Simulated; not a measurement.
# From LDA to G0W0: Al5GaSb6 (zincblende [001] superlattice), part 2 of 2

Aim: the quasiparticle gap of Al5GaSb6 (zincblende [001] superlattice), starting from LDA.

LDA, then G0W0 on it, plane waves, PAW. Known limits of the many-body steps: finite bands, screening cutoff and k mesh; no spin-orbit coupling in G0W0; d shells not analysed.

So far. Step 2 (The LDA band structure): Over mesh and path the gap is 0.931 eV, direct, at k = Γ.

## 3. G0W0 on the 4×4×2 mesh

G0W0 replaces the xc potential by a self-energy built once from the orbitals of the start. Levels are corrected in the window of bands that the input names, at points of the mesh.

This step: G0W0 on LDA, plane waves, PAW; PAW set soft_1.

Input file input.yaml:

```yaml
crystal:
  lattice:
    - [4.3171619066, 0.0, 0.0]
    - [0.0, 4.3171645746, 0.0]
    - [0.0, 0.0, 18.2479396741]
  atoms:
    - { symbol: Ga, position: [0.0, 0.0, 0.0415196282] }
    - { symbol: Sb, position: [0.5, 0.0, 0.1238359615] }
    - { symbol: Al, position: [0.5, 0.5, 0.2072456124] }
    - { symbol: Sb, position: [0.0, 0.5, 0.2907778159] }
    - { symbol: Al, position: [0.0, 0.0, 0.3743337481] }
    - { symbol: Sb, position: [0.5, 0.0, 0.4579154325] }
    - { symbol: Al, position: [0.5, 0.5, 0.5415035332] }
    - { symbol: Sb, position: [0.0, 0.5, 0.6250893006] }
    - { symbol: Al, position: [0.0, 0.0, 0.7086654383] }
    - { symbol: Sb, position: [0.5, 0.0, 0.7922117838] }
    - { symbol: Al, position: [0.5, 0.5, 0.8757453653] }
    - { symbol: Sb, position: [0.0, 0.5, 0.9591979434] }
kpoints:
  mp_grid: { grid: [4, 4, 2] }
hamiltonian:
  xc: lda
  pseudopotentials: { kind: paw, paw: { folder: soft_1 }, xc_functional: pbe }
scf:
  occupations: { method: fixed }
gw:
  n_empty_bands: 1418
  ecut_chi: 150.0
  qp_bands: [v4, c4]
  qp_kpoints: band_edges
  screening: { model: contour_deformation }
```

Run with:

```console
$ dft run input.yaml --threads 3 --pin off --max-ram 92160MiB --backend cuda --events-out ev --progress --plain --runs-dir out --devices 1 --max-vram 13GiB
```

Numbers of over 12 decimals in the logs are rounded to 6 here.

What it wrote:

```text
GPUs: using 1 of 1 available (devices: 1).
[...]
GPU FFT provider: cuFFT
GPU libraries: cuBLAS 13.8.2, cuFFT 12.4.0, cuSOLVER 12.3.4
Crystal: 12 atoms, lattice volume = 340.103 Å³
Basis set: ecut = 420 eV, 6613 PW (Γ)
Bands: 71, of which v1, the nominal top of the filled ones, is band 59 counted from 1 (58 counted from 0)
Symmetry: 4 space group operations
[...]
k-points: 18 of 32
[...]
GPU buffer pool allocated for 112500 grid points (all kernels)
[...]
SCF iter   1: F=—  HF=-44289.024671 eV  |F-HF|=—  |Δ(HF+E_count)|=         —  Δρ=3.00e-2  dr2=3.02e0  ethr=3.10e-3  ⟨swp⟩=5.0  Hψ=4176  notcnv=0  defer=133
[...]
SCF iter   9: F=-44288.116042 eV  HF=-44288.116042 eV  |F-HF|=2.47e-10  |Δ(HF+E_count)|=   1.58e-7  Δρ=2.82e-6  dr2=3.49e-8  ethr=8.47e-11  ⟨swp⟩=12.6  Hψ=5043  notcnv=0
SCF 1 converged in 9 iterations: F = -44288.116042 eV  dr2 = 3.49e-8
[...]
NSCF: frozen V_eff on 18 k-points
the band table was solved once the SCF had ended and its energy, with any forces and stress, was formed, with the checks that follow a solve (5100 applications of the Hamiltonian). They found nothing against the state; the energy, forces and stress were not computed again (output.eigenvalues in the input reference)
[...]
G₀W₀ screening: q 1/18
[... further progress lines ...]
SCF converged after 9 iterations
Free energy (F): -44288.116042 eV
[...]
Internal energy: -44288.116042 eV  (E = F + TS)
E sigma→0 (E₀):  -44288.116042 eV
Fermi energy:    6.539045 eV
[...]
--- Band table (eV; the first three rows and the last of 18) ---
  k-point 0: bands = [... 55 lower, 5.6766, 6.5330, 6.5333, 6.5390, 7.4683, 7.6187, 7.8000, 7.8246, ... 8 higher]
  k-point 1: bands = [... 55 lower, 6.1743, 6.1743, 6.2924, 6.2929, 7.4871, 7.6514, 7.8973, 8.1064, ... 8 higher]
  k-point 2: bands = [... 55 lower, 5.7603, 5.8382, 5.8754, 6.3085, 7.8981, 8.1276, 8.3049, 8.4756, ... 8 higher]
  k-point 17: bands = [... 55 lower, 4.0556, 4.0557, 4.0702, 4.0705, 8.0384, 8.0387, 8.1025, 8.1814, ... 8 higher]
--- G₀W₀: contour deformation, 7 samples at zero and on the imaginary axis and 1 off it, 32 q-points, 1418 empty bands' worth ---
  eigenvalues of the whole cell's RPA ε∞ on this k-mesh (on a slab, of 1 + 4πα/V) = 13.9827, 18.2381, 18.2405; static W/v taken at q = 0 is 0.050945
  gw.qp_kpoints: band_edges: 12 of 18 stored k-points solved, in 1 pass; an edge of the gap read off the rows below is read off those points alone
    valence top: of the k-points left out ik 8 came nearest to being solved in a further pass, in band 59 (counted from 1, as in the quasiparticle table): it holds the edge there only if its correction is more favourable than any solved in that band by at least 0.980 eV; those differ by 0.113 eV
    conduction bottom: of the k-points left out ik 8 came nearest to being solved in a further pass, in band 60 (counted from 1, as in the quasiparticle table): it holds the edge there only if its correction is more favourable than any solved in that band by at least 0.578 eV; those differ by 0.203 eV
    ik  band        ε_KS         Σx   Σc(E_QP)       V_xc       Z   E_QP_lin       E_QP  E_QP is
     0    56      5.6766   -14.4023     1.0225   -12.9841  0.7542     5.2777     5.2809  root
     0    57      6.5330   -14.8423     0.6763   -13.7957  0.7655     6.1608     6.1628  root
     0    58      6.5333   -14.8420     0.6762   -13.7956  0.7655     6.1611     6.1631  root
     0    59      6.5390   -14.4418     0.3685   -13.7364  0.7689     6.2008     6.2022  root
     0    60      7.4683    -8.4200    -3.6830   -12.3891  0.7737     7.7555     7.7544  root
     0    61      7.6187    -5.4958    -3.7809    -9.3993  0.7752     7.7415     7.7412  root
     0    62      7.8000    -6.4729    -3.7403   -10.3968  0.7717     7.9841     7.9835  root
     0    63      7.8246    -6.4265    -3.7367   -10.3226  0.7727     7.9844     7.9840  root
     1    56      6.1743   -14.4815     0.8010   -13.2916  0.7613     5.7828     5.7853  root
     1    57      6.1743   -14.4815     0.8010   -13.2916  0.7613     5.7828     5.7853  root
     1    58      6.2924   -14.6800     0.7457   -13.5701  0.7625     5.9262     5.9282  root
     1    59      6.2929   -14.6794     0.7455   -13.5697  0.7625     5.9267     5.9287  root
     1    60      7.4871    -6.5838    -3.6589   -10.3992  0.7740     7.6441     7.6437  root
     1    61      7.6514    -6.1240    -3.7204    -9.9909  0.7743     7.7982     7.7979  root
     1    62      7.8973    -6.8727    -3.7901   -10.8507  0.7712     8.0858     8.0852  root
     1    63      8.1064    -6.0205    -3.8501   -10.0352  0.7703     8.2715     8.2711  root
     2    56      5.7603   -14.5962     1.0154   -13.1823  0.7556     5.3589     5.3618  root
     2    57      5.8382   -14.2766     0.6758   -13.2417  0.7611     5.4771     5.4791  root
     2    58      5.8754   -14.3238     0.6675   -13.3005  0.7612     5.5178     5.5197  root
     2    59      6.3085   -14.8810     0.7963   -13.7047  0.7624     5.9262     5.9285  root
     2    60      7.8981    -8.5441    -3.7352   -12.5611  0.7717     8.1811     8.1799  root
     2    61      8.1276    -6.4493    -3.8576   -10.4998  0.7705     8.3212     8.3206  root
     2    62      8.3049    -8.2790    -3.8458   -12.4265  0.7678     8.6081     8.6066  root
     2    63      8.4756    -6.6355    -3.9601   -10.7973  0.7665     8.6781     8.6773  root
     3    56      5.7654   -14.1528     0.7310   -13.0537  0.7597     5.3950     5.3972  root
     3    57      5.8143   -14.1986     0.6916   -13.1519  0.7605     5.4571     5.4591  root
     3    58      6.0901   -14.6551     0.8824   -13.3736  0.7598     5.6882     5.6909  root
     3    59      6.1782   -14.8498     0.8394   -13.6361  0.7608     5.8017     5.8039  root
     3    60      7.9959    -8.4796    -3.7862   -12.5419  0.7711     8.2732     8.2720  root
     3    61      8.1893    -6.0157    -3.8947   -10.0830  0.7701     8.3624     8.3618  root
     3    62      8.3145    -6.8914    -3.9072   -11.0191  0.7682     8.5358     8.5350  root
     3    63      8.4441    -8.3111    -3.9303   -12.5651  0.7660     8.7696     8.7677  root
     4    56      5.5223   -14.5926     1.1517   -13.0137  0.7523     5.0916     5.0952  root
     4    57      5.5253   -14.5917     1.1526   -13.0123  0.7523     5.0950     5.0985  root
     4    58      5.5592   -14.9021     1.0522   -13.4810  0.7560     5.1877     5.1903  root
     4    59      5.5596   -14.7296     1.1884   -13.1223  0.7509     5.1373     5.1408  root
     4    60      7.8488    -9.2832    -3.6903   -13.2671  0.7702     8.1437     8.1424  root
     4    61      8.2710    -8.2165    -3.8465   -12.3449  0.7663     8.5543     8.5529  root
     4    62      8.2744    -8.2624    -3.8415   -12.3870  0.7657     8.5586     8.5576  root
     4    63      8.3473    -8.3079    -3.8756   -12.4701  0.7666     8.6353     8.6338  root
[...]
16    60      7.6477    -5.6670    -3.6555    -9.4310  0.7789     7.7564     7.7561  root
    16    61      7.6482    -5.6667    -3.6556    -9.4308  0.7789     7.7569     7.7567  root
    16    62      7.6948    -6.9445    -3.5436   -10.6595  0.7765     7.8666     7.8662  root
    16    63      7.9250    -6.6997    -3.5812   -10.4431  0.7760     8.0876     8.0872  root
    17    56      4.0557   -13.9705     1.5969   -11.9497  0.7298     3.6265     3.6318  root
    17    57      4.0557   -13.9705     1.5969   -11.9497  0.7298     3.6265     3.6318  root
    17    58      4.0702   -13.9444     1.5999   -11.9149  0.7298     3.6354     3.6406  root
    17    59      4.0705   -13.9455     1.5994   -11.9172  0.7297     3.6363     3.6416  root
    17    60      8.0384    -5.7636    -3.7633    -9.6426  0.7741     8.1543     8.1540  root
    17    61      8.0387    -5.7634    -3.7634    -9.6424  0.7741     8.1546     8.1543  root
    17    62      8.1025    -7.3293    -3.6894   -11.2064  0.7724     8.2907     8.2901  root
    17    63      8.1814    -6.0160    -3.7864    -9.9208  0.7750     8.3001     8.2998  root
```

The job ended after 4.7 min (1 × NVIDIA H100 80GB HBM3 (shared by 6 runs) with 3 threads of AMD EPYC 7R13 (Zen 3), shared host; peak memory 9.5 GiB; 8.2 min of CPU time).

Numbers from this step:

| Property | Result |
| --- | --- |
| bands summed | 1477 |
| RPA ε∞ on this mesh (eigenvalues) | 13.98, 18.24, 18.24 |
| plane waves in the screening matrix | 1433 |
| q-points in the mesh | 32 |
| G0W0 gap over the corrected points | 1.442 eV |
| k of the valence top | 0, 0, 0 |
| k of the conduction bottom | 0, 0, -0.5 |
| starting gap on the mesh | 0.9292 eV |
| Z at the valence top | 0.7689 |
| Z at the conduction bottom | 0.7740 |
| least direct G0W0 gap over the corrected points | 1.539 eV |

Over 12 of 18 irreducible mesh points the G0W0 gap is 1.442 eV, from k = Γ to k = (0.000, 0.000, -0.500). The LDA gap of this run on the mesh is 0.929 eV. Other states bound it: the two that bound the G0W0 gap lie 0.948 eV apart in LDA, so state for state the correction is 1.442 − 0.948 = +0.494 eV, while gap against gap it is 1.442 − 0.929 = +0.513 eV. The start of this run differs from the step before in mesh (6×6×2 and 4×4×2).

Labels follow the order of the start: v1 is the top filled band, c1 the lowest empty one; levels that stay degenerate share a row, the window can cut a multiplet, doubted levels are not marked in this list, bands outside the window were not corrected, and the list may be a part of the corrected levels. Levels before and after the correction, in eV, zero at the valence-band top of each column:

|  | conduction bottom | valence top |
| --- | --- | --- |
| Kohn-Sham | 0.93 | 0.00 |
| G0W0 | 1.44 | 0.00 |

|  | level | occupation | energy (eV) |
| --- | --- | --- | --- |
| Kohn-Sham | Γ v3-v2 | 2 | -0.006 |
| Kohn-Sham | Γ v1 | 2 | 0.000 |
| Kohn-Sham | Γ c1 | 0 | 0.929 |
| Kohn-Sham | Γ c2 | 0 | 1.080 |
| Kohn-Sham | Γ c3 | 0 | 1.261 |
| Kohn-Sham | (0 0 -0.5) v3 | 2 | -0.365 |
| Kohn-Sham | (0 0 -0.5) v2-v1 | 2 | -0.247 |
| Kohn-Sham | (0 0 -0.5) c1 | 0 | 0.948 |
| Kohn-Sham | (0 0 -0.5) c2 | 0 | 1.112 |
| Kohn-Sham | (0 0 -0.5) c3 | 0 | 1.358 |
| G0W0 | Γ v3-v2 | 2 | -0.039 |
| G0W0 | Γ v1 | 2 | 0.000 |
| G0W0 | Γ c1 | 0 | 1.552 |
| G0W0 | Γ c2 | 0 | 1.539 |
| G0W0 | Γ c3 | 0 | 1.781 |
| G0W0 | (0 0 -0.5) v3 | 2 | -0.417 |
| G0W0 | (0 0 -0.5) v2-v1 | 2 | -0.274 |
| G0W0 | (0 0 -0.5) c1 | 0 | 1.442 |
| G0W0 | (0 0 -0.5) c2 | 0 | 1.596 |
| G0W0 | (0 0 -0.5) c3 | 0 | 1.883 |

The parts of the quasiparticle energy for the two states that bound the G0W0 gap, in eV on the run's own scale (QP = start + Σx + Σc − Vxc, with Σc at the quasiparticle energy):

| edge | k | band | start | Σx | Σc | Vxc | Z | QP |
| --- | --- | --- | --- | --- | --- | --- | --- | --- |
| valence top | Γ | 59 | 6.539 | −14.442 | 0.368 | −13.736 | 0.769 | 6.202 |
| conduction bottom | (0.000, 0.000, -0.500) | 60 | 7.487 | −6.584 | −3.659 | −10.399 | 0.774 | 7.644 |

## 4. Spin-orbit coupling in LDA

This run has two-component orbitals with spin-orbit coupling.

This step: DFT, LDA with spin-orbit coupling, plane waves, PAW; PAW set soft_1.

input.yaml, as its differences from that of step 3:

```diff
@@ -19,13 +19,24 @@
 kpoints:
-  mp_grid: { grid: [4, 4, 2] }
+  mp_grid: { grid: [6, 6, 2] }
+  band_path:
+    path:
+      - [0.0, 0.0, 0.0]
+      - [0.5, 0.0, 0.0]
+      - [0.5, 0.5, 0.0]
+      - [0.0, 0.5, 0.0]
+      - [0.0, 0.0, 0.5]
+      - [0.5, 0.0, 0.5]
+      - [0.5, 0.5, 0.5]
+      - [0.0, 0.5, 0.5]
+    npoints: 1
 hamiltonian:
   xc: lda
-  pseudopotentials: { kind: paw, paw: { folder: soft_1 }, xc_functional: pbe }
+  pseudopotentials: { kind: paw_fr, paw: { folder: soft_1 }, xc_functional: pbe }
 scf:
-  occupations: { method: fixed }
-gw:
-  n_empty_bands: 1418
-  ecut_chi: 150.0
-  qp_bands: [v4, c4]
-  qp_kpoints: band_edges
-  screening: { model: contour_deformation }
+  occupations: { method: fermi_dirac, width: 0.02 }
+  n_extra_bands: 16
+magnetization:
+  noncollinear: true
+  spin_orbit: true
+output:
+  eigenvalues: true
```

What it wrote:

```text
[...]
GPUs: using 1 of 1 available (devices: 1).
[...]
non-collinear run that drives no moment, with spin-orbit: no starting moment large enough to seed its density (crystal.atoms[].spin), no starting occupations that ask for one, no magnetisation constraint and no magnetic field, so the semilocal B_xc is pinned to zero
[...]
GPU FFT provider: cuFFT
GPU libraries: cuBLAS 13.8.2, cuFFT 12.4.0, cuSOLVER 12.3.4
Crystal: 12 atoms, lattice volume = 340.103 Å³
Basis set: ecut = 420 eV, 6613 PW (Γ)
Bands: 134, of which v1, the nominal top of the filled ones, is band 118 counted from 1 (117 counted from 0)
Symmetry: 4 space group operations + 4 with time reversal
[...]
k-points: 32 of 72
Projection manifold: j_resolved (fully-relativistic pseudo-atomic orbitals)
[...]
GPU buffer pool allocated for 112500 grid points (all kernels)
[...]
SCF iter   1: F=—  HF=-44303.195482 eV  |F-HF|=—  |Δ(HF+E_count)|=         —  Δρ=2.97e-2  dr2=2.95e0  dr2_m=0.00e0 (ungated)  ethr=3.10e-3  |M|=0.00e0 ∫|m|=0.00e0 μB  |m|>n=0.0e0 m-floor=0.0e0 τ_xc=0.0e0  β_m=0.30  ⟨swp⟩=7.0  Hψ=22345  notcnv=0  defer=12
[...]
spin=Noncollinear: Resta preconditioning applied to the charge; magnetization (m_x, m_y, m_z) channels mix plain (no charge-response kernel on spin).
SCF iter   2: F=—  HF=-44302.823541 eV  |F-HF|=—  |Δ(HF+E_count)|=   3.72e-1  Δρ=2.23e-2  dr2=1.72e0  dr2_m=0.00e0 (ungated)  ethr=2.50e-3  |M|=0.00e0 ∫|m|=0.00e0 μB  |m|>n=0.0e0 m-floor=0.0e0 τ_xc=0.0e0  β_m=0.65  ⟨swp⟩=1.0  Hψ=5056  notcnv=0  defer=21
[...]
SCF iter   9: F=-44302.312878 eV  HF=-44302.312878 eV  |F-HF|=3.89e-9  |Δ(HF+E_count)|=   1.56e-7  Δρ=2.29e-6  dr2=3.06e-8  dr2_m=0.00e0 (ungated)  ethr=8.47e-11  |M|=0.00e0 ∫|m|=0.00e0 μB  |m|>n=0.0e0 m-floor=0.0e0 τ_xc=0.0e0  ⟨swp⟩=11.2  Hψ=14945  notcnv=0
SCF 1 converged in 9 iterations: F = -44302.312878 eV  dr2 = 3.06e-8
[...]
SCF converged after 9 iterations
Magnetization: |M| = 0.0000 μB,  M = (+0.0000, +0.0000, +0.0000) μB
Absolute magnetization: 0.0000 μB (∫|m|)
  site 0: m = (+0.0000, +0.0000, +0.0000) μB, |m| = 0.0000 μB  (R = 1.08 Å)
  site 1: m = (+0.0000, +0.0000, +0.0000) μB, |m| = 0.0000 μB  (R = 1.08 Å)
  site 2: m = (+0.0000, +0.0000, +0.0000) μB, |m| = 0.0000 μB  (R = 1.09 Å)
  site 3: m = (+0.0000, +0.0000, +0.0000) μB, |m| = 0.0000 μB  (R = 1.09 Å)
  site 4: m = (+0.0000, +0.0000, +0.0000) μB, |m| = 0.0000 μB  (R = 1.09 Å)
  site 5: m = (+0.0000, +0.0000, +0.0000) μB, |m| = 0.0000 μB  (R = 1.09 Å)
  site 6: m = (+0.0000, +0.0000, +0.0000) μB, |m| = 0.0000 μB  (R = 1.09 Å)
  site 7: m = (+0.0000, +0.0000, +0.0000) μB, |m| = 0.0000 μB  (R = 1.09 Å)
  site 8: m = (+0.0000, +0.0000, +0.0000) μB, |m| = 0.0000 μB  (R = 1.09 Å)
  site 9: m = (+0.0000, +0.0000, +0.0000) μB, |m| = 0.0000 μB  (R = 1.09 Å)
  site 10: m = (+0.0000, +0.0000, +0.0000) μB, |m| = 0.0000 μB  (R = 1.09 Å)
  site 11: m = (+0.0000, +0.0000, +0.0000) μB, |m| = 0.0000 μB  (R = 1.08 Å)
Free energy (F): -44302.312878 eV
[...]
Internal energy: -44302.312878 eV  (E = F + TS)
E sigma→0 (E₀):  -44302.312878 eV
Fermi energy:    7.103771 eV
[...]
--- Band table (eV; the first three rows and the last of 32) ---
  k-point 0: bands = [... 114 lower, 6.7452, 6.7452, 6.7510, 6.7510, 7.4672, 7.4672, 7.6189, 7.6189, ... 12 higher]
  k-point 1: bands = [... 114 lower, 6.3630, 6.3630, 6.4830, 6.4830, 7.4870, 7.4870, 7.6502, 7.6502, ... 12 higher]
  k-point 2: bands = [... 114 lower, 5.9462, 5.9905, 6.4760, 6.5163, 7.8365, 7.8386, 8.1150, 8.1555, ... 12 higher]
  k-point 31: bands = [... 114 lower, 4.1586, 4.1586, 4.1686, 4.1686, 8.0249, 8.0249, 8.0311, 8.0311, ... 12 higher]
```

The job ended after 16 s (1 × NVIDIA H100 80GB HBM3 (shared by 6 runs) with 3 threads; peak memory 1.3 GiB).

Numbers from this step:

```
gap                  : 0.7161 eV
valence top at       : Γ
conduction bottom at : Γ
least direct gap     : 0.7161 eV
```

Over mesh and listed points the gap is 0.716 eV, direct, at k = Γ. LDA+SOC against LDA: 0.716 − 0.931 = −0.215 eV, with the same mesh, set of files (read in its fully relativistic form for the spin-orbit run) and cutoff, and both edges at the same k points. The spin-orbit run sees mesh and listed points alone, so its gap is an upper bound: the coupling can move an edge off these points, the more so as this crystal has no centre of inversion, and the change over the zone, its sign included where it is small, is not known.

## 5. Side by side

Each gap is the least one over the points named; times are wall times on shared hosts, not benchmarks. A G0W0 time includes the run's own self-consistent start. Runs with listed points see these and the mesh alone, so an edge that moves elsewhere is missed. Rows marked * are further runs, not shown as steps, whose inputs differ from the G0W0 step on the same start in the columns given; solver thresholds can differ too.

| level | mesh | files, cutoff | bands summed, screening | points | gap (eV) | valence top | conduction bottom | least direct gap (eV) | time |
| --- | --- | --- | --- | --- | --- | --- | --- | --- | --- |
| LDA | 6×6×2 | soft_1 PAW, 420 eV | - | mesh and path | 0.931 | Γ | Γ | 0.931 | 18 s |
| LDA+SOC | 6×6×2 | soft_1 PAW, 420 eV | - | mesh and listed points | 0.716 | Γ | Γ | 0.716 | 16 s |
| G0W0@LDA* | 4×4×2 | soft_1 PAW, 420 eV | 417, 60 eV | 12 of 18 irreducible mesh points | 1.259 | Γ | (0.000, 0.000, -0.500) | 1.312 | 54 s |
| G0W0@LDA | 4×4×2 | soft_1 PAW, 420 eV | 1477, 150 eV | 12 of 18 irreducible mesh points | 1.442 | Γ | (0.000, 0.000, -0.500) | 1.539 | 4.7 min |

## 6. Summary of results

| Quantity | Value |
| --- | --- |
| LDA gap over mesh and path | 0.931 eV, direct, at k = Γ |
| G0W0@LDA gap over 12 of 18 irreducible mesh points | 1.442 eV, from k = Γ to k = (0.000, 0.000, -0.500) |
| LDA+SOC gap over mesh and listed points | 0.716 eV |
| GW settings | 4×4×2 mesh, 1418 empty bands, screening to 150 eV, PAW set soft_1 files |
| known limits | finite bands, screening cutoff and k mesh; no spin-orbit coupling in G0W0; d shells not analysed |

**Reading.** Over 12 of 18 irreducible mesh points the G0W0 gap is 1.442 eV, from k = Γ to k = (0.000, 0.000, -0.500). The LDA gap of this run on the mesh is 0.929 eV. Other states bound it: the two that bound the G0W0 gap lie 0.948 eV apart in LDA, so state for state the correction is 1.442 − 0.948 = +0.494 eV, while gap against gap it is 1.442 − 0.929 = +0.513 eV. The valence state moves by 6.202 − 6.539 = −0.337 eV and the conduction state by 7.644 − 7.487 = +0.157 eV, on the run's own scale; with 417 bands the edge states move by +0.062 and +0.373 eV, so the split between the edges depends on the bands and cutoff. Both edges that LDA shows over mesh and path lie at k points where levels were corrected. G0W0 has the conduction bottom at another k point than that. Levels at other points were not corrected, so a lower G0W0 gap elsewhere in the zone is not ruled out. From 417 bands and 60 eV to 1477 bands and 150 eV the gap moves by 1.442 − 1.259 = +0.183 eV; bands and screening cutoff rise together, so their parts are not told apart. Two runs can't test a law of convergence, so the limit is not known. LDA+SOC against LDA: 0.716 − 0.931 = −0.215 eV, with the same mesh, set of files (read in its fully relativistic form for the spin-orbit run) and cutoff, and both edges at the same k points. The spin-orbit run sees mesh and listed points alone, so its gap is an upper bound: the coupling can move an edge off these points, the more so as this crystal has no centre of inversion, and the change over the zone, its sign included where it is small, is not known. What spin-orbit coupling does to the G0W0 levels was not computed, so no sum with the G0W0 gap is formed. The G0W0 runs are scalar-relativistic. One-shot GW is known to converge slowly in bands for compounds with shallow d shells. The cell holds Ga; the filling of the d shell and its place against the gap were not analysed here. No pair of G0W0 runs that differ in the mesh alone is shown (4×4×2 is a supercell whose nearest images lie 17 Å apart), so the error from the mesh is not known here. G0W0 is shown with one set of atomic data (soft_1 PAW), so the error from the files is not known here.

[Paths, hosts, dates, memory and timing lines, banners, echoed tables and standing remarks are left out of the program output.]

[Logs are printed without paths, hosts, clocks, repeated set-up lines and the standing remarks that a program may print on its own settings, such as how far it seeks lower states.]

[Runs of the session that timed out or met a known fault of the program may be left out.]

[Cells called generated may have been cut or substituted from an entry of the Crystallography Open Database or the Materials Project.]

[Hosts, paths, dates, database ids (printed as entryN), source tags and the programs' standing remarks are cut or masked in the printed files.]

[Where an RPA ε∞ is given, it is that of the G0W0 mesh and is not shown converged in it. Names of k-points follow the symmetry that the program found, which can be lower than the space group named. Band edges on a path are those of the sampled points; other points can move an edge, and change direct to indirect where valleys lie close.]

[Hybrid gaps are those of their k-mesh and are not shown converged in it.]
